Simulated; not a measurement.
# The I–V curve of a NbC/WS2/TaN junction, part 4 of 6

What current flows through NbC/WS2/TaN, and is the curve linear and symmetric? The lower electrode is NbC rock salt(111), the upper one TaN rock salt(111); the barrier is WS2 2H layers (two layers in the relaxed core). In the first transport cell, after relaxation, the nearest pair of electrode and barrier is C–S at 3.21 Å, at a slant, too long for a bond, at the lower face and Ta–S at 2.47 Å, along the normal, at the upper one. A gap without bonds adds to the barrier. All share a net of side 3.182 Å, which strains the lower electrode by +0.0 %, the upper one by +1.8 % and the barrier by +0.4 %, against typed lattice constants near PBE's. The first steps treat the bulk electrodes alone.

PBE+D3(BJ) DFT, plane waves, PAW files (the session's first sound run).

So far. Step 4 (Relaxing the interfaces): The largest force component on a free atom ends at 0.012 eV/Å. At one or more of this run's solves the program warned of density in the dipole ramp over its bound, where dipole, forces and levels can be off.

## Step 5: Current under bias

This step: PBE DFT, plane waves, PAW files; current against voltage, self-consistent between two reservoirs.

System of this step: NbC/WS2/TaN. The cell holds 40 atoms: 9 C, 8 Nb, 4 S, 2 W, 9 Ta and 8 N. Cell: a = 3.182 Å, b = 3.182 Å, c = 67.965 Å, α = 90.0°, β = 90.0°, γ = 120.0°. Regions: left electrode, 17 atoms (9 C and 8 Nb); barrier, 6 atoms (4 S and 2 W); right electrode, 17 atoms (9 Ta and 8 N). Vacuum lies along c.

Under bias the potential drop changes the barrier, so density and potential are solved anew at each voltage between two reservoirs. The leads must hold the reservoirs as well as the screening charge.

Contents of input.yaml:

```yaml
crystal:
  lattice:
    - [3.182, 0.0, 0.0]
    - [-1.591, 2.7556928348, 0.0]
    - [0.0, 0.0, 67.9651305533]
  atoms:
    - { symbol: C, position: [0.0, 0.0, 0.1029939903] }
    - { symbol: Nb, position: [0.33333333, 0.66666667, 0.1217401491] }
    - { symbol: C, position: [0.66666667, 0.33333333, 0.1404863079] }
    - { symbol: Nb, position: [0.0, 0.0, 0.1592324666] }
    - { symbol: C, position: [0.33333333, 0.66666667, 0.1779786254] }
    - { symbol: Nb, position: [0.66666667, 0.33333333, 0.1967247842] }
    - { symbol: C, position: [0.0, 0.0, 0.2154709429] }
    - { symbol: Nb, position: [0.33333333, 0.66666667, 0.2342171017] }
    - { symbol: C, position: [0.66666667, 0.33333333, 0.2529632605] }
    - { symbol: Nb, position: [0.0, 0.0, 0.2717094192] }
    - { symbol: C, position: [0.33333333, 0.66666667, 0.290455578] }
    - { symbol: Nb, position: [0.66666667, 0.33333333, 0.3092017367] }
    - { symbol: C, position: [0.0, 0.0, 0.3279478955] }
    - { symbol: Nb, position: [0.33333333, 0.66666667, 0.3466940543] }
    - { symbol: C, position: [0.66666667, 0.33333333, 0.365440213] }
    - { symbol: Nb, position: [0.0, 0.0, 0.3841863718] }
    - { symbol: C, position: [0.33333333, 0.66666667, 0.3983652438] }
    - { symbol: S, position: [0.66666667, 0.33333333, 0.4371586665] }
    - { symbol: W, position: [0.33333333, 0.66666667, 0.4602210449] }
    - { symbol: S, position: [0.66666667, 0.33333333, 0.4831814429] }
    - { symbol: S, position: [0.33333333, 0.66666667, 0.5254600584] }
    - { symbol: W, position: [0.66666667, 0.33333333, 0.5484008727] }
    - { symbol: S, position: [0.33333333, 0.66666667, 0.5718533509] }
    - { symbol: Ta, position: [0.33333333, 0.66666667, 0.6082307794] }
    - { symbol: "N", position: [0.66666667, 0.33333333, 0.6266457572] }
    - { symbol: Ta, position: [0.0, 0.0, 0.6446697741] }
    - { symbol: "N", position: [0.33333333, 0.66666667, 0.6626937909] }
    - { symbol: Ta, position: [0.66666667, 0.33333333, 0.6807178077] }
    - { symbol: "N", position: [0.0, 0.0, 0.6987418245] }
    - { symbol: Ta, position: [0.33333333, 0.66666667, 0.7167658414] }
    - { symbol: "N", position: [0.66666667, 0.33333333, 0.7347898582] }
    - { symbol: Ta, position: [0.0, 0.0, 0.752813875] }
    - { symbol: "N", position: [0.33333333, 0.66666667, 0.7708378919] }
    - { symbol: Ta, position: [0.66666667, 0.33333333, 0.7888619087] }
    - { symbol: "N", position: [0.0, 0.0, 0.8068859255] }
    - { symbol: Ta, position: [0.33333333, 0.66666667, 0.8249099423] }
    - { symbol: "N", position: [0.66666667, 0.33333333, 0.8429339592] }
    - { symbol: Ta, position: [0.0, 0.0, 0.860957976] }
    - { symbol: "N", position: [0.33333333, 0.66666667, 0.8789819928] }
    - { symbol: Ta, position: [0.66666667, 0.33333333, 0.8970060097] }
kpoints:
  mp_grid: { grid: [12, 12, 1] }
scf:
  occupations: { method: fermi_dirac, width: 0.1 }
  max_iter: 150
hamiltonian:
  xc: pbe
output:
  current_voltage:
    bias: [0.2, 1.0, -0.2, -1.0]
    kmesh: [18, 18]
    leads: [[7, 9], [31, 33]]
    electrode_ends: [16, 23]
  write_potential: true
  write_density: true
  volumetric_format: npy
  elf: true
```

Run with:

```console
> dft run input.yaml --threads 4 --pin off --max-ram 16384MiB --backend cpu --events-out ev --progress --plain --runs-dir out
```

Numbers of over 12 decimals in the logs are rounded to 6 here.

The log of the run:

```text
[...]
Crystal: 40 atoms, lattice volume = 595.960 Å³
Basis set: ecut = 420 eV, 11723 PW (Γ)
Bands: 215, of which v1, the nominal top of the filled ones, is band 175 counted from 1 (174 counted from 0)
Symmetry: 6 space group operations
[...]
k-points: 19 of 144 (time reversal used)
[...]
SCF iter   1: F=—  HF=-155536.404568 eV  |F-HF|=—  |Δ(HF+E_count)|=         —  Δρ=1.54e-2  dr2=2.11e2  ethr=1.77e-3  ⟨swp⟩=7.6  Hψ=19450  notcnv=0
[...]
SCF iter  15: F=-155535.455711 eV  HF=-155535.455711 eV  |F-HF|=7.03e-8  |Δ(HF+E_count)|=   5.06e-8  Δρ=8.87e-7  dr2=7.36e-8  ethr=2.87e-11  ⟨swp⟩=10.9  Hψ=14222  notcnv=0
SCF 1 converged in 15 iterations: F = -155535.455711 eV  dr2 = 7.36e-8
[...]
bias +0 V, iteration  1: dr2 7.19e-2 eV, mean Fermi level 13.4773 eV
bias +0 V, iteration  2: dr2 2.24e-3 eV, mean Fermi level 13.4814 eV
bias +0 V, iteration  3: dr2 3.55e-4 eV, mean Fermi level 13.4817 eV
bias +0 V, iteration  4: dr2 2.18e-4 eV, mean Fermi level 13.4813 eV
bias +0 V, iteration  5: dr2 1.38e-5 eV, mean Fermi level 13.4817 eV
bias +0 V, iteration  6: dr2 3.28e-6 eV, mean Fermi level 13.4817 eV
bias +0 V, iteration  7: dr2 7.80e-7 eV, mean Fermi level 13.4818 eV
bias +0 V, iteration  8: dr2 1.16e-7 eV, mean Fermi level 13.4818 eV
bias +0 V, iteration  9: dr2 9.84e-9 eV, mean Fermi level 13.4818 eV
bias +0.2 V, iteration  1: dr2 5.31e1 eV, mean Fermi level 13.4826 eV
bias +0.2 V, iteration  2: dr2 1.12e1 eV, mean Fermi level 13.4835 eV
bias +0.2 V, iteration  3: dr2 1.58e-2 eV, mean Fermi level 13.4854 eV
bias +0.2 V, iteration  4: dr2 8.41e-4 eV, mean Fermi level 13.4850 eV
bias +0.2 V, iteration  5: dr2 2.43e-4 eV, mean Fermi level 13.4852 eV
bias +0.2 V, iteration  6: dr2 1.53e-5 eV, mean Fermi level 13.4850 eV
bias +0.2 V, iteration  7: dr2 2.71e-6 eV, mean Fermi level 13.4849 eV
bias +0.2 V, iteration  8: dr2 3.99e-7 eV, mean Fermi level 13.4849 eV
bias +0.2 V, iteration  9: dr2 1.00e-7 eV, mean Fermi level 13.4849 eV
bias +0.2 V, iteration 10: dr2 1.34e-8 eV, mean Fermi level 13.4849 eV
bias +1 V, iteration  1: dr2 4.53e2 eV, mean Fermi level 13.5099 eV
bias +1 V, iteration  2: dr2 1.29e2 eV, mean Fermi level 13.5082 eV
bias +1 V, iteration  3: dr2 2.08e0 eV, mean Fermi level 13.5111 eV
bias +1 V, iteration  4: dr2 1.06e-1 eV, mean Fermi level 13.5153 eV
bias +1 V, iteration  5: dr2 1.44e-2 eV, mean Fermi level 13.5202 eV
bias +1 V, iteration  6: dr2 2.38e-3 eV, mean Fermi level 13.5210 eV
bias +1 V, iteration  7: dr2 6.39e-4 eV, mean Fermi level 13.5212 eV
bias +1 V, iteration  8: dr2 1.40e-4 eV, mean Fermi level 13.5211 eV
bias +1 V, iteration  9: dr2 3.54e-5 eV, mean Fermi level 13.5211 eV
bias +1 V, iteration 10: dr2 6.10e-6 eV, mean Fermi level 13.5211 eV
bias +1 V, iteration 11: dr2 7.93e-7 eV, mean Fermi level 13.5210 eV
bias +1 V, iteration 12: dr2 1.51e-7 eV, mean Fermi level 13.5210 eV
bias +1 V, iteration 13: dr2 3.12e-8 eV, mean Fermi level 13.5210 eV
bias -0.2 V, iteration  1: dr2 5.68e-2 eV, mean Fermi level 13.4756 eV
bias -0.2 V, iteration  2: dr2 2.04e-3 eV, mean Fermi level 13.4792 eV
bias -0.2 V, iteration  3: dr2 3.69e-4 eV, mean Fermi level 13.4798 eV
bias -0.2 V, iteration  4: dr2 4.36e-5 eV, mean Fermi level 13.4801 eV
bias -0.2 V, iteration  5: dr2 7.56e-6 eV, mean Fermi level 13.4800 eV
bias -0.2 V, iteration  6: dr2 5.90e-7 eV, mean Fermi level 13.4800 eV
bias -0.2 V, iteration  7: dr2 1.38e-7 eV, mean Fermi level 13.4800 eV
bias -0.2 V, iteration  8: dr2 2.77e-8 eV, mean Fermi level 13.4800 eV
[...]
bias -1 V, iteration  5: dr2 4.11e-1 eV, mean Fermi level 13.4682 eV
bias -1 V, iteration  6: dr2 1.79e-1 eV, mean Fermi level 13.4699 eV
bias -1 V, iteration  7: dr2 4.18e-2 eV, mean Fermi level 13.4708 eV
bias -1 V, iteration  8: dr2 7.85e-3 eV, mean Fermi level 13.4728 eV
bias -1 V, iteration  9: dr2 1.68e-3 eV, mean Fermi level 13.4739 eV
bias -1 V, iteration 10: dr2 2.90e-4 eV, mean Fermi level 13.4745 eV
bias -1 V, iteration 11: dr2 2.78e-4 eV, mean Fermi level 13.4743 eV
bias -1 V, iteration 12: dr2 1.94e-5 eV, mean Fermi level 13.4746 eV
bias -1 V, iteration 13: dr2 3.18e-6 eV, mean Fermi level 13.4748 eV
bias -1 V, iteration 14: dr2 2.17e-6 eV, mean Fermi level 13.4749 eV
bias -1 V, iteration 15: dr2 1.63e-7 eV, mean Fermi level 13.4749 eV
bias -1 V, iteration 16: dr2 3.42e-8 eV, mean Fermi level 13.4749 eV
transmission: 196 of 1924 steps passed
transmission: 388 of 1924 steps passed
[...]
transmission: 1924 of 1924 steps passed
WARN: The output density's exchange-correlation potential varies sharply where the density is thin. Do not read a vacuum level from v_tot or v_xc, or from such a field of the output density. On a cell that repeats whose density bears no net charge and no dipole along the vacuum's axis use v_es (v_loc + v_h of the components); under efield.dipole_correction with no amplitude use v_es + v_field, which holds any externa [...]
SCF converged after 15 iterations
Free energy (F): -155535.455711 eV
[...]
Internal energy: -155534.942354 eV  (E = F + TS)
E sigma→0 (E₀):  -155535.199032 eV
Entropy (-TS):   -0.513357 eV (-12.834 meV/atom)
Fermi energy:    13.478690 eV
[...]
--- Band table (eV; the first three rows and the last of 19) ---
  k-point 0: bands = [... 171 lower, 12.7393, 12.7393, 12.7532, 12.9723, 12.9723, 13.1640, 13.2747, 13.2747, ... 36 higher]
  k-point 1: bands = [... 171 lower, 12.6031, 12.7233, 12.8168, 12.8758, 13.0367, 13.1271, 13.1372, 13.3589, ... 36 higher]
  k-point 2: bands = [... 171 lower, 12.7840, 12.9068, 12.9609, 12.9858, 13.0245, 13.2450, 13.2654, 13.3068, ... 36 higher]
  k-point 18: bands = [... 171 lower, 13.2589, 13.5618, 13.5716, 13.6167, 14.0419, 14.1949, 14.2201, 14.2293, ... 36 higher]
--- Current–voltage curve ---
  leads      : [7, 9] from 7.00 to 26.11 and [31, 33] from 42.59 to 60.97 Å, reservoirs outside 19.16 and 49.27
  electrodes : end at 27.07 and 41.34 Å
  density    : 281 bands, filled at a thermal energy of 1.000e-1 eV; current at 300 K
  bias (V)   current (A)   every other point   every other energy   edges, levels   drop (V)   electrons moved   misfit (meV)   iterations
        +0      0.0000e0            0.0000e0             0.0000e0        0.0000e0     +0.000            0.00e0           29.4   9
      +0.2     2.5354e-8           2.4202e-8            2.5355e-8      1.8325e-12     +0.198           3.08e-3           29.1   10
        +1     3.2637e-7           3.6591e-7            3.1960e-7      5.1402e-11     +0.988           1.01e-2           33.0   13
      -0.2    -1.1765e-8          -7.7376e-9           -1.1749e-8      4.0478e-13     -0.198          -3.55e-3           28.2   8
        -1    -8.5848e-8          -6.1637e-8           -8.9697e-8      9.8428e-12     -0.990          -1.81e-2           27.9   16
  At 0 V the conductance is 6.1871e-8 S, 7.0560e11 S/m².
  At 1 V, more electrons lie in bound states, which couple to no lead and are filled by their side, than have moved since 0 V: before a thin film that holds them the field can be low. See output.current_voltage.electrode_ends.
```

The job ended after 41 min (4 threads of Arm Neoverse V1, shared host; peak memory 5.9 GiB; 2.6 h of CPU time).

This run has no spin polarisation although its electron count is odd.

Numbers from this step:

| Quantity | Value |
| --- | --- |
| free energy | -155535.4557 eV |
| Fermi energy | 13.48 eV |
| conductance at zero bias | 7.06e11 S/m² |

Checks by voltage:

```tsv
bias (V)	current density (ampere/m²)	current on every other mesh point (ampere)	drop across the junction (V)	electrons moved	electrons in bound states	misfit, lower lead (eV)	misfit, upper lead (eV)	iterations
-1	-9.79e11	-6.16e-8	-0.9902	-0.01811	5.78e-4	0.02532	0.02785	16
-0.2	-1.34e11	-7.74e-9	-0.198	-0.00355	1.42e-4	0.02811	0.02815	8
0	0	0	0	0	0	0.02942	0.0282	9
0.2	2.89e11	2.42e-8	0.1978	0.003083	4.74e-4	0.02915	0.02682	10
1	3.72e12	3.66e-7	0.9876	0.01011	0.02232	0.02783	0.03303	13
```

Cell area 8.769 Å^2. The current through one cell by bias:

```tsv
bias (V)	current through one cell (nA)
-1.000	-85.8
-0.200	-11.8
0.000	0
0.200	25.4
1.000	326
```

Bias 0 V. Table of transmission and channels, zone mean by energy, zero at the mean Fermi level:

```tsv
energy (eV)	transmission	channels, left	channels, right
-0.259	0.00211	1.15	1.85
-0.233	0.0129	1.13	1.89
-0.207	0.00363	1.18	1.85
-0.181	0.00759	1.22	1.78
-0.155	0.00367	1.22	1.78
-0.129	0.00219	1.22	1.76
-0.103	9.8e-4	1.22	1.76
-0.078	0.00114	1.26	1.83
-0.052	0.00215	1.30	1.91
-0.026	7.4e-4	1.28	1.93
0.000	5.2e-4	1.31	1.85
0.026	5.1e-4	1.31	1.89
0.052	4.9e-4	1.31	1.87
0.078	5.1e-4	1.33	1.89
0.103	5.2e-4	1.33	1.93
0.129	5.2e-4	1.37	1.83
0.155	4.9e-4	1.33	1.85
0.181	5.1e-4	1.33	1.99
0.207	5.5e-4	1.33	1.95
0.233	5.4e-4	1.33	1.91
0.259	4.9e-4	1.33	1.80
```

Bias 1 V. The transmission and channels, zone mean by energy, zero at the mean Fermi level:

```tsv
energy (eV)	transmission	channels, left	channels, right
-0.776	0.00492	0.725	1.89
-0.724	0.00835	0.716	1.85
-0.698	0.00903	0.716	1.85
-0.646	0.00858	0.753	1.78
-0.620	0.0222	0.787	1.78
-0.569	0.00987	0.806	1.83
-0.517	0.00825	0.935	1.91
-0.491	0.00707	0.935	1.89
-0.439	0.00729	0.948	1.91
-0.388	0.00418	0.910	1.93
-0.362	0.00419	0.948	1.85
-0.310	0.0285	0.948	1.96
-0.284	0.00433	0.948	1.99
-0.233	0.00316	0.929	1.88
-0.181	0.0119	0.985	1.91
-0.155	0.00787	1.00	1.97
-0.103	0.00766	1.11	1.99
-0.052	0.00317	1.15	2.14
-0.026	0.00441	1.11	2.15
0.000	0.00293	1.11	2.15
0.026	0.00188	1.11	2.15
0.052	0.00142	1.08	2.10
0.103	0.00122	1.11	2.10
0.155	0.00119	1.13	1.91
0.181	0.00124	1.13	2.06
0.233	0.00134	1.15	2.17
0.284	0.00145	1.18	2.27
0.310	0.00155	1.22	2.25
0.362	0.00167	1.22	2.30
0.388	0.00175	1.22	2.40
0.439	0.00181	1.30	2.45
0.491	0.00188	1.28	2.38
0.517	0.00194	1.31	2.40
0.569	0.00213	1.30	2.49
0.620	0.00256	1.33	2.51
0.646	0.00249	1.33	2.56
0.698	0.00274	1.33	2.75
0.724	0.00323	1.33	2.77
0.776	0.00324	1.33	2.88
```

Bias -1 V. Transmission and channels, zone mean against energy, zero at the mean Fermi level:

```tsv
energy (eV)	transmission	channels, left	channels, right
-0.776	0.00173	1.15	1.44
-0.750	0.00290	1.15	1.41
-0.724	0.00276	1.13	1.44
-0.672	0.00122	1.22	1.48
-0.620	7.2e-4	1.22	1.52
-0.569	7.0e-4	1.26	1.61
-0.517	0.0108	1.31	1.57
-0.465	0.00251	1.31	1.61
-0.439	0.00865	1.31	1.61
-0.414	0.00173	1.30	1.61
-0.336	0.00246	1.33	1.65
-0.310	0.00614	1.33	1.69
-0.284	0.00348	1.33	1.69
-0.233	8.7e-4	1.33	1.72
-0.181	5.8e-4	1.43	1.76
-0.129	4.3e-4	1.46	1.76
-0.078	3.0e-4	1.49	1.80
-0.026	2.6e-4	1.47	1.76
0.000	2.8e-4	1.47	1.80
0.026	6.0e-4	1.43	1.83
0.078	2.8e-4	1.41	1.78
0.129	2.9e-4	1.54	1.80
0.181	3.0e-4	1.56	1.83
0.233	3.2e-4	1.64	1.89
0.284	3.4e-4	1.65	1.85
0.336	0.00183	1.65	1.78
0.414	4.7e-4	1.71	1.83
0.465	5.7e-4	1.75	1.91
0.517	7.3e-4	1.77	1.89
0.569	9.3e-4	1.73	1.89
0.620	0.00111	1.73	1.85
0.672	0.00142	1.73	1.96
0.724	0.00172	1.73	1.91
0.776	0.00220	1.77	1.91
```

The Hartree potential energy less that at 0 V, planar mean by z:

```tsv
z (Å)	0.2 V (eV)	1 V (eV)	-0.2 V (eV)	-1 V (eV)
0.0	-0.00426	-0.00307	0.007	0.0398
2.5	0.0391	0.217	-0.0378	-0.184
5.0	0.0825	0.437	-0.0819	-0.405
7.5	0.103	0.540	-0.102	-0.505
10.0	0.103	0.539	-0.101	-0.503
12.5	0.103	0.540	-0.102	-0.509
15.0	0.103	0.539	-0.101	-0.501
17.5	0.103	0.537	-0.0994	-0.494
20.0	0.103	0.536	-0.100	-0.500
22.5	0.103	0.534	-0.102	-0.506
25.0	0.102	0.523	-0.101	-0.504
27.5	0.0982	0.483	-0.0994	-0.496
30.0	0.0540	0.0676	-0.0725	-0.376
32.5	0.0435	0.0125	-0.0623	-0.334
35.0	-0.0499	-0.294	0.0452	0.212
37.5	-0.0784	-0.390	0.0781	0.388
40.0	-0.0923	-0.442	0.0933	0.468
42.5	-0.0962	-0.457	0.0975	0.490
45.0	-0.0969	-0.460	0.0984	0.494
47.5	-0.0960	-0.456	0.0980	0.492
50.0	-0.0933	-0.443	0.0979	0.492
52.5	-0.0945	-0.450	0.0981	0.493
55.0	-0.0968	-0.460	0.0982	0.493
57.5	-0.0977	-0.462	0.0982	0.493
60.0	-0.0981	-0.463	0.0981	0.493
62.5	-0.0924	-0.449	0.0973	0.489
65.0	-0.0555	-0.263	0.0602	0.306
67.5	-0.0123	-0.0440	0.0153	0.0815
```

ELF in the ca plane at fractional y = 0.667, with atoms of Nb and C and W and S and Ta and N within 0.2 Å of it. It is the smooth field of the valence electrons, not physical close to the nuclei.

Ten even steps from '0' (0.03) to '9' (0.93), each cell a mean:
```
40012331133123211233222553123122123125642124
40001221133112210234323553123112123225642125
20157775222257764212221343111244311124321212
01699887422588788414775122112688741122136752
02897137522573279537437311125853773121265365
03897037522562179537327311125853773121275266
01699788522588788425775212113688842122147763
10267875221368765212331243111255311123312322
```
Columns run along c (16.0 Å, from fractional 0.50 to 0.74 of the cell), rows up along a (3.2 Å). Atoms in or near the plane, at fractional coordinates: S at (0.53, 0.33), S at (0.57, 0.33), Ta at (0.61, 0.33), N at (0.66, 0.33), Ta at (0.72, 0.33).

Valence density in the ca plane at fractional y = 0.667, with atoms of Nb and C and W and S and Ta and N within 0.2 Å of it. It is the smooth field of the valence electrons, not physical close to the nuclei.

Ten steps, logarithmic in the rise over the least value, from '0' (0.0 e/Å³) to '9' (4.2 e/Å³), each cell a mean:
```
45553200123345664433211233345555664444565555
45554200123345664332211233345555664434566555
45543101345555554555432345544444544554454444
64431013566665445666654579975433346776543334
74320014665665445665765699996322357998533335
84310014665665445665765699996322357998633235
64321013566765445676654589985333346787533334
54442101345554544555433346654444444555444444
```
Columns run along c (16.0 Å, from fractional 0.47 to 0.71 of the cell), rows up along a (3.2 Å). Atoms in or near the plane, at fractional coordinates: S at (0.53, 0.33), S at (0.57, 0.33), Ta at (0.61, 0.33), N at (0.66, 0.33).

Electrostatic potential energy in the ca plane at fractional y = 0.667, with atoms of Nb and C and W and S and Ta and N within 0.2 Å of it. With pseudopotentials it is smooth inside the atoms' cores, unlike the true potential.

Ten even steps from '0' (-37 eV) to '9' (17 eV), each cell a mean:
```
98789999999987567899999998888886557887656788
98789999999986557899999998888876557887656788
88899999988887778888899876678887778888767888
68999999743478888633588741147888888657888887
38999999523248987323268510015899985003899986
38999999523248987323268500005889985002899986
68999999742368888632478631136888887546888887
88899999987888778877899876678887778888777888
```
Columns run along c (16.0 Å, from fractional 0.47 to 0.71 of the cell; values clipped at the 3rd and 97th percentile), rows up along a (3.2 Å). Atoms in or near the plane, at fractional coordinates: S at (0.53, 0.33), S at (0.57, 0.33), Ta at (0.61, 0.33), N at (0.66, 0.33).

All 5 points reached self-consistency. On every other mesh point the currents change by up to 34 %. The leads' potential repeats within 33 meV.

(Continued in part 5 of 6.)

[Logs are printed without paths, hosts, clocks, repeated set-up lines and the standing remarks that a program may print on its own settings, such as how far it seeks lower states.]

[Hosts, paths, dates, database ids (printed as entryN), source tags and the programs' standing remarks are cut or masked in the printed files.]
